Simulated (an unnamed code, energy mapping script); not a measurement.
# Spin model of CuF2 monolayer from collinear orders (strain along x +6 %)

How strongly do the moments of CuF2 monolayer couple under r²SCAN+U (3.9 eV)? The plan is to run several orders and fit a Heisenberg model.

Main program and level: unnamed code; r²SCAN with U = 3.9 eV on Cu d, ortho-atomic projectors; plane waves, U on orthogonalised atomic orbitals unless named otherwise, collinear spin, no spin–orbit coupling.

### 1. Starting point

The cell holds 3 atoms: 1 Cu and 2 F. Its edges and angles: a = 3.957 Å, b = 3.733 Å, c = 15.000 Å, α = 90.0°, β = 90.0°, γ = 90.0°. It derives from CuF2. one layer cut from the bulk crystal, unrelaxed, 15 A of vacuum. Vacuum lies along c.

The cell comes from a database of computed structures, and need not be the one that the compound takes in experiment.

This cell differs from the given one by: strain along x +6 %. Atoms follow the cell and are not relaxed.

A Hubbard U penalises fractional filling of the shell. It raises the cost of virtual hops to the neighbours, so couplings that rest on such hops usually weaken.

### 2. Seed run in the crystal's own cell

A corrected shell can settle in several orbital fillings. One parallel run, with an occupation width a fifth wider than the orders use, therefore is to supply the occupation matrices. All orders start from them.

File input.yaml:

```yaml
crystal:
  lattice:
    - [3.95676588, 0.0, 0.0]
    - [0.0, 3.732798, 0.0]
    - [0.0, 0.0, 15.0]
  atoms:
    - { symbol: Cu, position: [0.0, 0.0, 0.5], spin: 1.0 }
    - { symbol: F, position: [0.5, 0.0, 0.5] }
    - { symbol: F, position: [0.0, 0.5, 0.5] }
magnetization:
  spin_polarized: true
kpoints:
  mp_grid: { grid: [7, 7, 1] }
hamiltonian:
  xc: r2scan
  hubbard:
    sites: [{ species: Cu, l: d, u_eff: 3.9 }]
    projectors: ortho-atomic
scf:
  occupations: { method: fermi_dirac, width: 0.036 }
output:
  eigenvalues: true
```

On the command line:

```console
> dft run input.yaml --threads 4 --pin off --max-ram 8192MiB --backend cpu --events-out ev --progress --plain --runs-dir out
```

Numbers of over 12 decimals in the logs are rounded to 6 here.

The program printed:

```text
Engine: dft, aarch64-unknown-linux-gnu
Pseudopotentials: kind: paw
Pseudopotential: Cu, paw, valence charge 19, recommended cutoff 500 eV (meta_gga), Cu.paw
Pseudopotential: F, paw, valence charge 7, recommended cutoff 500 eV (meta_gga), F.paw
Functional definition: r2SCAN
  parameter k0 = 0.174
  parameter k1 = 0.065
  parameter a1 = 4.9479
  exchange = r2scan_x(k0 = k0, k1 = k1, a1 = a1)
  correlation = r2scan_c
Crystal: 3 atoms, lattice volume = 221.547 Å³
Basis set: ecut = 500 eV, 5613 PW (Γ), exchange–correlation on 120×120×480 points (64 copies of the dense FFT grid, shifted against one another)
Bands: 21, of which v1, the nominal top of the filled ones, is band 17 counted from 1 (16 counted from 0)
Symmetry: 8 space group operations
Space group: Pmmm (ITA 47), of the structure as read, at distance tolerance 6.1e-5 Å
Magnetic group: BNS 47.249 (UNI 347), of the structure as read, at distance tolerance 6.1e-5 Å
k-points: 16 of 49
Non-local potential: Cu, projectors of the file, l = 0: 3, l = 1: 2, l = 2: 3, l = 3: 1
Non-local potential: F, projectors of the file, l = 0: 2, l = 1: 2, l = 2: 1
PAW form: soft (Blöchl's): semilocal exchange-correlation on the pseudo side does not see the compensation charge
PAW frozen core: Cu, regenerated for the run's functional (the file was generated under x = pbe(κ = 0.804, μ = 0.219515), c = pbe(β = 0.066725))
PAW frozen core: F, regenerated for the run's functional (the file was generated under x = pbe(κ = 0.804, μ = 0.219515), c = pbe(β = 0.066725))
PAW one-centre angular grid: Cu, 590 points (default); XC on 160 Gauss nodes
PAW one-centre angular grid: F, 302 points (default); XC on 160 Gauss nodes
Initial density: superposition of atomic densities (neutral atoms: chi_scale 0, normalization atom)
Starting moments: Σ|m| = 1 μB on 1 of 3 sites
Initial wavefunctions: pseudopotential atomic-orbital guess
Functional: x = r2scan, c = r2scan; τ floored in thin density (d = 2e-4 eV/Å³)
SCF iter   1: F=—  HF=-8251.062164 eV  |F-HF|=—  |Δ(HF+E_count)|=         —  Δρ=4.00e-2 (↑4.00e-2 ↓3.83e-2)  dr2=1.13e1  dr2_τ=1.09e-1  dr2_m=1.88e-1  M=0.841 μB ∫|m|=0.901 μB  β_m=0.30  ethr=3.10e-3  ⟨swp⟩=5.9  Hψ=3298  notcnv=0
preconditioner: auto → Resta (q_TF=auto, 1.986 Å⁻¹)  ε∞=2.1  [insulator: Δε(μ)=0.161 eV  Ē_g=10.900 eV  σ=0.036 eV  W_gap=0.70  n_scr=28 (ndim 8)  ℏωp=11.4 eV  f_vac=0.769  D(μ)=0.68/eV (n_scr^D=2)  ε∞_Penn≈2.1  vacuum switching on, ρ_ref=8.6e-3 e/Å³]
spin=Collinear: Resta preconditioning applied to the charge; magnetization (m = ρ↑ − ρ↓) channel mixes plain (no charge-response kernel on spin).
[...]
SCF iter  20: F=-8249.109291 eV  HF=-8249.109291 eV  |F-HF|=5.65e-9  |Δ(HF+E_count)|=   1.16e-7  Δρ=9.65e-7 (↑8.32e-7 ↓9.65e-7)  dr2=2.36e-9  dr2_τ=9.00e-11  dr2_m=1.05e-10  M=1.000 μB ∫|m|=1.058 μB  ethr=3.03e-10  ⟨swp⟩=2.7  Hψ=2367  notcnv=0
SCF 1 converged in 20 iterations: F = -8249.109291 eV  dr2 = 2.36e-9
[...]
Symmetry: 4 space group operations
k-points: 25 of 49
[...]
Starting moments: Σ|m| = 1 μB on 1 of 3 sites; this step starts from the density that it was given
[...]
spin=Collinear: Resta preconditioning applied to the charge; magnetization (m = ρ↑ − ρ↓) channel mixes plain (no charge-response kernel on spin).
an SCF along what the orbitals of the run's state read of its open shells (or to have them read: on a GPU, or by another smearing), with 4 of the crystal's symmetry operations given up (25 k-points in place of 16), reached no lower state that the run goes on to. This is no proof of a minimum
this state was not tested for a lower state beside it, because the mixer in use, unlike msr1, does not test its closes by its own steps (another_mixer; see scf.mixing.algorithm and scf.lower_state_search)
SCF converged after 20 iterations
Magnetization: 1.0000 μB (17.0000 up, 16.0000 down)
Absolute magnetization: 1.0419 μB (∫|ρ↑−ρ↓|, with the PAW one-centre terms)
Spin contamination: 0.0012 ħ² per cell (⟨S²⟩ above its minimum at these occupations)
Per-site moments (μB) at R_I (Å): [(0.823966, 0.769890), (0.084210, 0.816083), (0.070195, 0.769890)]
Free energy (F): -8249.109291 eV
Harris-Foulkes:  -8249.109291 eV  (|F-HF|=5.65e-9)
Internal energy: -8249.109291 eV  (E = F + TS)
E sigma→0 (E₀):  -8249.109291 eV
Fermi energy:    -4.665204 eV
--- Per-component energies (eV) ---
  E_band       = -999.220593
  E_kinetic    = 706.077785
  E_local      = -20175.400577  (includes V_loc(G=0)·N_el)
  E_nonlocal   = 536.818806
  E_hartree    = 9446.174190
  E_xc         = -238.432745
  E_vxc        = -351.210762  (∫ρ·V_xc dr)
  E_hubbard    = 0.457190  (on-site DFT+U / exact-exchange correction)
  E_vhub       = -16.861253  (the Hubbard potential's part of the band-sum identity)
  E_paw        = -2077.915826  (= ΣΔE_a)
  E_vpaw       = -616.646815  (= ΣTr[D̂ρ^β])
  E_aug_tail   = 0.002232  (compensation charges beyond the density's cutoff)
  E_vtau       = 25.650973  (kinetic-family band-sum trace: ∫τ·v_τ [+ j·A + Jᵃ·Aᵃ] dr)
  E_ewald      = 3553.473545
  E_core_change = -0.363891  (= ΣΔE_core)
  E_smearing   = -0.000000  (= −TS)
  E_closure    = 0.000000  (closes the sum)
  Σ components = -8249.109291   (vs F -8249.109291, Δ=0.00e0)
--- Band table (eV; the first three rows and the last of 32) ---
  k-point 0 ↑: bands = [... 13 lower, -8.3191, -7.2032, -7.1061, -6.7497, -0.5588, 1.5648, 2.0018, 3.5277]
  k-point 1 ↑: bands = [... 13 lower, -8.0448, -7.1503, -7.0926, -6.8313, -0.1836, 1.7323, 2.2294, 3.6960]
  k-point 2 ↑: bands = [... 13 lower, -7.5973, -7.0478, -7.0268, -7.0181, 0.7862, 2.2092, 2.9042, 4.1719]
  k-point 15 ↓: bands = [... 13 lower, -6.6994, -6.4456, -6.2736, -1.5801, 3.1759, 3.7263, 5.5002, 5.8448]
Occupation matrices written to <dir>
```

Elapsed: 15 s, on 4 threads of Arm Neoverse V2, shared host; peak memory 1.2 GiB; 57 s of CPU time.

The column dr2 measures how far the density is from self-consistency, as an energy; F and HF (Harris–Foulkes) agree once it is small.

Read from the output:

| Property | Result |
| --- | --- |
| final state | ferromagnetic |
| electrons in the corrected shells | 9.116 e |
| largest moment | 0.824 μB |

### 3. Parallel start in cell A (6 atoms)

Each cell gets its own parallel run on the same mesh, so that most of the mesh error cancels in the differences.

File input.yaml:

```yaml
crystal:
  lattice:
    - [3.95676588, 0.0, 0.0]
    - [0.0, 7.465596, 0.0]
    - [0.0, 0.0, 15.0]
  atoms:
    - { symbol: Cu, position: [0.0, 0.0, 0.5], spin: 1.0 }
    - { symbol: Cu, position: [0.0, 0.5, 0.5], spin: 1.0 }
    - { symbol: F, position: [0.5, 0.0, 0.5] }
    - { symbol: F, position: [0.5, 0.5, 0.5] }
    - { symbol: F, position: [0.0, 0.25, 0.5] }
    - { symbol: F, position: [0.0, 0.75, 0.5] }
magnetization:
  spin_polarized: true
kpoints:
  mp_grid: { grid: [7, 4, 1] }
hamiltonian:
  xc: r2scan
  hubbard:
    sites:
      - { species: Cu, l: d, u_eff: 3.9 }
      - { site: 0, l: d, u_eff: 3.9, starting_ns: [{ spin: up, occupation_matrix: cu1_major }, { spin: down, occupation_matrix: cu1_minor }] }
      - { site: 1, l: d, u_eff: 3.9, starting_ns: [{ spin: up, occupation_matrix: cu1_major }, { spin: down, occupation_matrix: cu1_minor }] }
    projectors: ortho-atomic
    occupation_matrices:
      cu1_major:
        matrix:
          - [0.985, 0.0, 0.0, -0.002, 0.0]
          - [0.0, 0.994, 0.0, 0.0, 0.0]
          - [0.0, 0.0, 0.994, 0.0, 0.0]
          - [-0.002, 0.0, 0.0, 0.99, 0.0]
          - [0.0, 0.0, 0.0, 0.0, 0.993]
      cu1_minor:
        matrix:
          - [0.981, 0.0, 0.0, -0.04, 0.0]
          - [0.0, 0.995, 0.0, 0.0, 0.0]
          - [0.0, 0.0, 0.995, 0.0, 0.0]
          - [-0.04, 0.0, 0.0, 0.196, 0.0]
          - [0.0, 0.0, 0.0, 0.0, 0.993]
scf:
  occupations: { method: fermi_dirac, width: 0.03 }
output:
  eigenvalues: true
```

The program printed:

```text
[...]
Crystal: 6 atoms, lattice volume = 443.094 Å³
Basis set: ecut = 500 eV, 11283 PW (Γ), exchange–correlation on 120×240×480 points (64 copies of the dense FFT grid, shifted against one another)
Bands: 41, of which v1, the nominal top of the filled ones, is band 33 counted from 1 (32 counted from 0)
Symmetry: 16 space group operations
[...]
k-points: 12 of 28
[...]
Starting moments: Σ|m| = 2 μB on 2 of 6 sites
[...]
SCF iter   1: F=—  HF=-16504.663283 eV  |F-HF|=—  |Δ(HF+E_count)|=         —  Δρ=4.53e-2 (↑3.74e-2 ↓4.53e-2)  dr2=2.49e1  dr2_τ=2.36e-1  dr2_m=5.45e-1  M=2.000 μB ∫|m|=2.137 μB  β_m=1.00  ethr=3.10e-3  ⟨swp⟩=6.4  Hψ=3949  notcnv=0
[...]
SCF iter  18: F=-16498.218547 eV  HF=-16498.218547 eV  |F-HF|=2.96e-9  |Δ(HF+E_count)|=   1.23e-7  Δρ=3.75e-7 (↑3.75e-7 ↓3.11e-7)  dr2=1.43e-9  dr2_τ=1.74e-11  dr2_m=2.65e-11  M=2.000 μB ∫|m|=2.117 μB  ethr=2.94e-11  ⟨swp⟩=6.1  Hψ=3293  notcnv=0
SCF 1 converged in 18 iterations: F = -16498.218547 eV  dr2 = 1.43e-9
[...]
SCF converged after 18 iterations
Magnetization: 2.0000 μB (34.0000 up, 32.0000 down)
Absolute magnetization: 2.0837 μB (∫|ρ↑−ρ↓|, with the PAW one-centre terms)
[...]
Per-site moments (μB) at R_I (Å): [(0.823959, 0.769890), (0.823959, 0.769890), (0.084214, 0.816083), (0.084214, 0.816083), (0.070201, 0.769890), (0.070201, 0.769890)]
Free energy (F): -16498.218547 eV
[...]
Internal energy: -16498.218547 eV  (E = F + TS)
E sigma→0 (E₀):  -16498.218547 eV
Fermi energy:    -4.645084 eV
[...]
--- Specified on-site occupations, and those of the state reported ---
  electrons in the specified blocks: 18.2320 specified, 18.2314 found
  site 0 (l=d) ↓: largest change of an orbital's occupation 0.0006; electrons 4.1600 specified, 4.1606 found; spectral distance 0.0007
[...]
site 0 (l=d) ↑: largest change of an orbital's occupation 0.0005; electrons 4.9560 specified, 4.9551 found; spectral distance 0.0007
[...]
--- Band table (eV; the first three rows and the last of 24) ---
  k-point 0 ↑: bands = [... 29 lower, -7.2032, -7.1061, -6.9530, -6.9089, -6.7497, -0.5587, 1.5649, 2.0036, ... 4 higher]
  k-point 1 ↑: bands = [... 29 lower, -7.1404, -7.0958, -6.9996, -6.9537, -6.8132, -0.2689, 1.5283, 1.6935, ... 4 higher]
  k-point 2 ↑: bands = [... 29 lower, -7.0627, -7.0598, -7.0598, -6.9674, -6.9674, 0.5061, 0.5061, 2.0652, ... 4 higher]
  k-point 11 ↓: bands = [... 29 lower, -6.4498, -6.3996, -6.3996, -2.1819, -2.1819, 2.4947, 2.4947, 2.9371, ... 4 higher]
Occupation matrices written to <dir>
```

It took 29 s on 4 threads; peak memory 2 GiB.

Spin moment in the sphere by atom:

```
atom  spin moment in the sphere (μB)
 Cu1                           0.824
 Cu2                           0.824
  F3                           0.084
  F4                           0.084
  F5                           0.070
  F6                           0.070
```

The run ends ferromagnetic.

### 4. Run 2 (compensated +−; cell A, 6 atoms)

This order reverses 2 of the 2 neighbours at 3.73 Å, 0 of the 2 neighbours at 3.96 Å and 4 of the 4 neighbours at 5.44 Å, counted for an average magnetic atom.

Edit input.yaml of step 3 so:

```diff
@@ -7,3 +7,3 @@
     - { symbol: Cu, position: [0.0, 0.0, 0.5], spin: 1.0 }
-    - { symbol: Cu, position: [0.0, 0.5, 0.5], spin: 1.0 }
+    - { symbol: Cu, position: [0.0, 0.5, 0.5], spin: -1.0 }
     - { symbol: F, position: [0.5, 0.0, 0.5] }
@@ -22,3 +22,3 @@
       - { site: 0, l: d, u_eff: 3.9, starting_ns: [{ spin: up, occupation_matrix: cu1_major }, { spin: down, occupation_matrix: cu1_minor }] }
-      - { site: 1, l: d, u_eff: 3.9, starting_ns: [{ spin: up, occupation_matrix: cu1_major }, { spin: down, occupation_matrix: cu1_minor }] }
+      - { site: 1, l: d, u_eff: 3.9, starting_ns: [{ spin: up, occupation_matrix: cu1_minor }, { spin: down, occupation_matrix: cu1_major }] }
     projectors: ortho-atomic
```

The program printed:

```text
[...]
Crystal: 6 atoms, lattice volume = 443.094 Å³
Basis set: ecut = 500 eV, 11283 PW (Γ), exchange–correlation on 120×240×480 points (64 copies of the dense FFT grid, shifted against one another)
Bands: 41, of which v1, the nominal top of the filled ones, is band 33 counted from 1 (32 counted from 0)
Symmetry: 8 space group operations
[...]
k-points: 12 of 28
[...]
Starting moments: Σ|m| = 2 μB on 2 of 6 sites
Starting magnetic order: antiferromagnet; a translation exchanges its spin sublattices: spin-degenerate at every k-point
[...]
SCF iter   1: F=—  HF=-16504.698489 eV  |F-HF|=—  |Δ(HF+E_count)|=         —  Δρ=4.14e-2 (↑4.14e-2 ↓4.14e-2)  dr2=2.48e1  dr2_τ=2.35e-1  dr2_m=5.25e-1  M=0.000 μB ∫|m|=2.099 μB  β_m=1.00  ethr=3.10e-3  ⟨swp⟩=6.2  Hψ=1913  notcnv=0
[...]
SCF iter  18: F=-16498.307072 eV  HF=-16498.307072 eV  |F-HF|=5.36e-8  |Δ(HF+E_count)|=   1.04e-7  Δρ=1.05e-6 (↑1.05e-6 ↓1.05e-6)  dr2=4.04e-9  dr2_τ=1.05e-10  dr2_m=3.30e-9  M=0.000 μB ∫|m|=1.997 μB  ethr=4.60e-11  ⟨swp⟩=6.3  Hψ=1672  notcnv=0
SCF 1 converged in 18 iterations: F = -16498.307072 eV  dr2 = 4.04e-9
[...]
SCF converged after 18 iterations
Magnetization: 0.0000 μB (33.0000 up, 33.0000 down)
Absolute magnetization: 1.9642 μB (∫|ρ↑−ρ↓|, with the PAW one-centre terms)
[...]
Per-site moments (μB) at R_I (Å): [(0.801032, 0.769890), (-0.801032, 0.769890), (0.078111, 0.816083), (-0.078111, 0.816083), (-1.235140713924647e-17, 0.769890), (9.642718110714528e-17, 0.769890)]
Free energy (F): -16498.307072 eV
[...]
Internal energy: -16498.307072 eV  (E = F + TS)
E sigma→0 (E₀):  -16498.307072 eV
Fermi energy:    -4.821930 eV
[...]
--- Specified on-site occupations, and those of the state reported ---
  electrons in the specified blocks: 18.2320 specified, 18.2614 found
[...]
--- Band table (eV; the first three rows and the last of 24) ---
  k-point 0 ↑: bands = [... 29 lower, -7.0716, -6.8551, -6.7903, -6.7048, -3.4384, -0.4891, 1.5612, 2.0047, ... 4 higher]
  k-point 1 ↑: bands = [... 29 lower, -7.0553, -6.8975, -6.8671, -6.7735, -3.4186, -0.1922, 1.6660, 1.6899, ... 4 higher]
  k-point 2 ↑: bands = [... 29 lower, -7.0067, -6.9828, -6.9778, -6.8867, -3.4000, 0.5348, 0.6863, 2.0545, ... 4 higher]
  k-point 11 ↓: bands = [... 29 lower, -6.5092, -6.4759, -6.4472, -6.2030, -2.2381, 2.3534, 2.4830, 2.9315, ... 4 higher]
Occupation matrices written to <dir>
```

It took 18 s on 4 threads; peak memory 2 GiB.

Spin moment in the sphere by atom:

```
atom  spin moment in the sphere (μB)
 Cu1                           0.801
 Cu2                          -0.801
  F3                           0.078
  F4                          -0.078
  F5                           0.000
  F6                           0.000
```

The run ends antiferromagnetic, 44.26 meV a magnetic atom below the parallel order of its cell.

### 5. Run 3 (parallel; cell B, 6 atoms)

A new cell needs its own zero of energy.

This run holds the same structure in another cell (a 3.957 → 5.440 Å, γ 90.0 → 46.7°).

Edit input.yaml of step 4 so:

```diff
@@ -2,3 +2,3 @@
   lattice:
-    - [3.95676588, 0.0, 0.0]
+    - [3.95676588, 3.732798, 0.0]
     - [0.0, 7.465596, 0.0]
@@ -7,5 +7,5 @@
     - { symbol: Cu, position: [0.0, 0.0, 0.5], spin: 1.0 }
-    - { symbol: Cu, position: [0.0, 0.5, 0.5], spin: -1.0 }
-    - { symbol: F, position: [0.5, 0.0, 0.5] }
-    - { symbol: F, position: [0.5, 0.5, 0.5] }
+    - { symbol: Cu, position: [0.0, 0.5, 0.5], spin: 1.0 }
+    - { symbol: F, position: [0.5, 0.75, 0.5] }
+    - { symbol: F, position: [0.5, 0.25, 0.5] }
     - { symbol: F, position: [0.0, 0.25, 0.5] }
@@ -15,3 +15,3 @@
 kpoints:
-  mp_grid: { grid: [7, 4, 1] }
+  mp_grid: { grid: [7, 7, 1] }
 hamiltonian:
@@ -22,3 +22,3 @@
       - { site: 0, l: d, u_eff: 3.9, starting_ns: [{ spin: up, occupation_matrix: cu1_major }, { spin: down, occupation_matrix: cu1_minor }] }
-      - { site: 1, l: d, u_eff: 3.9, starting_ns: [{ spin: up, occupation_matrix: cu1_minor }, { spin: down, occupation_matrix: cu1_major }] }
+      - { site: 1, l: d, u_eff: 3.9, starting_ns: [{ spin: up, occupation_matrix: cu1_major }, { spin: down, occupation_matrix: cu1_minor }] }
     projectors: ortho-atomic
```

The program printed:

```text
[...]
Crystal: 6 atoms, lattice volume = 443.094 Å³
Basis set: ecut = 500 eV, 11237 PW (Γ), exchange–correlation on 160×240×480 points (64 copies of the dense FFT grid, shifted against one another)
Bands: 41, of which v1, the nominal top of the filled ones, is band 33 counted from 1 (32 counted from 0)
Symmetry: 16 space group operations
[...]
k-points: 16 of 49
[...]
k-point 1 ↑: bands = [... 29 lower, -6.9934, -6.7543, -6.6803, -6.3796, -5.5846, -0.3822, 1.6442, 2.1110, ... 4 higher]
  k-point 2 ↑: bands = [... 29 lower, -7.0201, -6.7519, -6.7181, -6.5483, -5.9604, 0.1038, 1.8758, 2.4319, ... 4 higher]
  k-point 15 ↓: bands = [... 29 lower, -6.6847, -6.4302, -6.4232, -3.1128, -2.9446, 2.1070, 2.2299, 2.8297, ... 4 higher]
Occupation matrices written to <dir>
[key lines of the parts left out:]
SCF converged after 18 iterations
Magnetization: 2.0000 μB (34.0000 up, 32.0000 down)
Free energy (F): -16498.218574 eV
Fermi energy:    -4.617136 eV
```

Run time: 37 s. Hardware: 4 threads; peak memory 2.4 GiB.

The run ends ferromagnetic. For each magnetic atom its energy differs from the parallel run of the first cell by -0.01 meV, an error that one common reference would have brought in.

### 6. Order 4: compensated +−, cell B of 6 atoms

This order reverses 2 of the 2 neighbours at 3.73 Å, 2 of the 2 neighbours at 3.96 Å and 0 of the 4 neighbours at 5.44 Å, counted for an average magnetic atom.

Edit input.yaml of step 5 so:

```diff
@@ -7,3 +7,3 @@
     - { symbol: Cu, position: [0.0, 0.0, 0.5], spin: 1.0 }
-    - { symbol: Cu, position: [0.0, 0.5, 0.5], spin: 1.0 }
+    - { symbol: Cu, position: [0.0, 0.5, 0.5], spin: -1.0 }
     - { symbol: F, position: [0.5, 0.75, 0.5] }
@@ -22,3 +22,3 @@
       - { site: 0, l: d, u_eff: 3.9, starting_ns: [{ spin: up, occupation_matrix: cu1_major }, { spin: down, occupation_matrix: cu1_minor }] }
-      - { site: 1, l: d, u_eff: 3.9, starting_ns: [{ spin: up, occupation_matrix: cu1_major }, { spin: down, occupation_matrix: cu1_minor }] }
+      - { site: 1, l: d, u_eff: 3.9, starting_ns: [{ spin: up, occupation_matrix: cu1_minor }, { spin: down, occupation_matrix: cu1_major }] }
     projectors: ortho-atomic
```

The program printed:

```text
[...]
Crystal: 6 atoms, lattice volume = 443.094 Å³
Basis set: ecut = 500 eV, 11237 PW (Γ), exchange–correlation on 160×240×480 points (64 copies of the dense FFT grid, shifted against one another)
Bands: 41, of which v1, the nominal top of the filled ones, is band 33 counted from 1 (32 counted from 0)
Symmetry: 8 space group operations
[...]
k-points: 16 of 49
[...]
k-point 1 ↑: bands = [... 29 lower, -6.8170, -6.7261, -6.5719, -6.3752, -2.4326, -0.3026, 1.6401, 2.1172, ... 4 higher]
  k-point 2 ↑: bands = [... 29 lower, -6.9632, -6.6470, -6.6445, -6.4706, -2.5944, 0.1840, 1.8723, 2.4384, ... 4 higher]
  k-point 15 ↓: bands = [... 29 lower, -6.8668, -6.8026, -6.5589, -6.5073, -3.1232, 2.0025, 2.0972, 2.8193, ... 4 higher]
Occupation matrices written to <dir>
[key lines of the parts left out:]
SCF converged after 17 iterations
Magnetization: 0.0000 μB (33.0000 up, 33.0000 down)
Free energy (F): -16498.379011 eV
Fermi energy:    -4.734323 eV
```

It took 22 s on 4 threads; peak memory 2.3 GiB; 88 s of CPU time.

The run ends antiferromagnetic, 80.22 meV a magnetic atom below the parallel order of its cell.

(Part 1 of 2 ends here.)

[Logs and program files are shortened in this print: banners, set-up blocks, solver, clock and traceback lines can be left out without a mark of their own.]

[Logs are printed without paths, hosts, clocks, repeated set-up lines and the standing remarks that a program may print on its own settings, such as how far it seeks lower states.]

[Hosts, paths, dates, database ids (printed as entryN), source tags and the programs' standing remarks are cut or masked in the printed files.]

[Where a cell is said to come from a database of computed structures, the database is the Materials Project.]
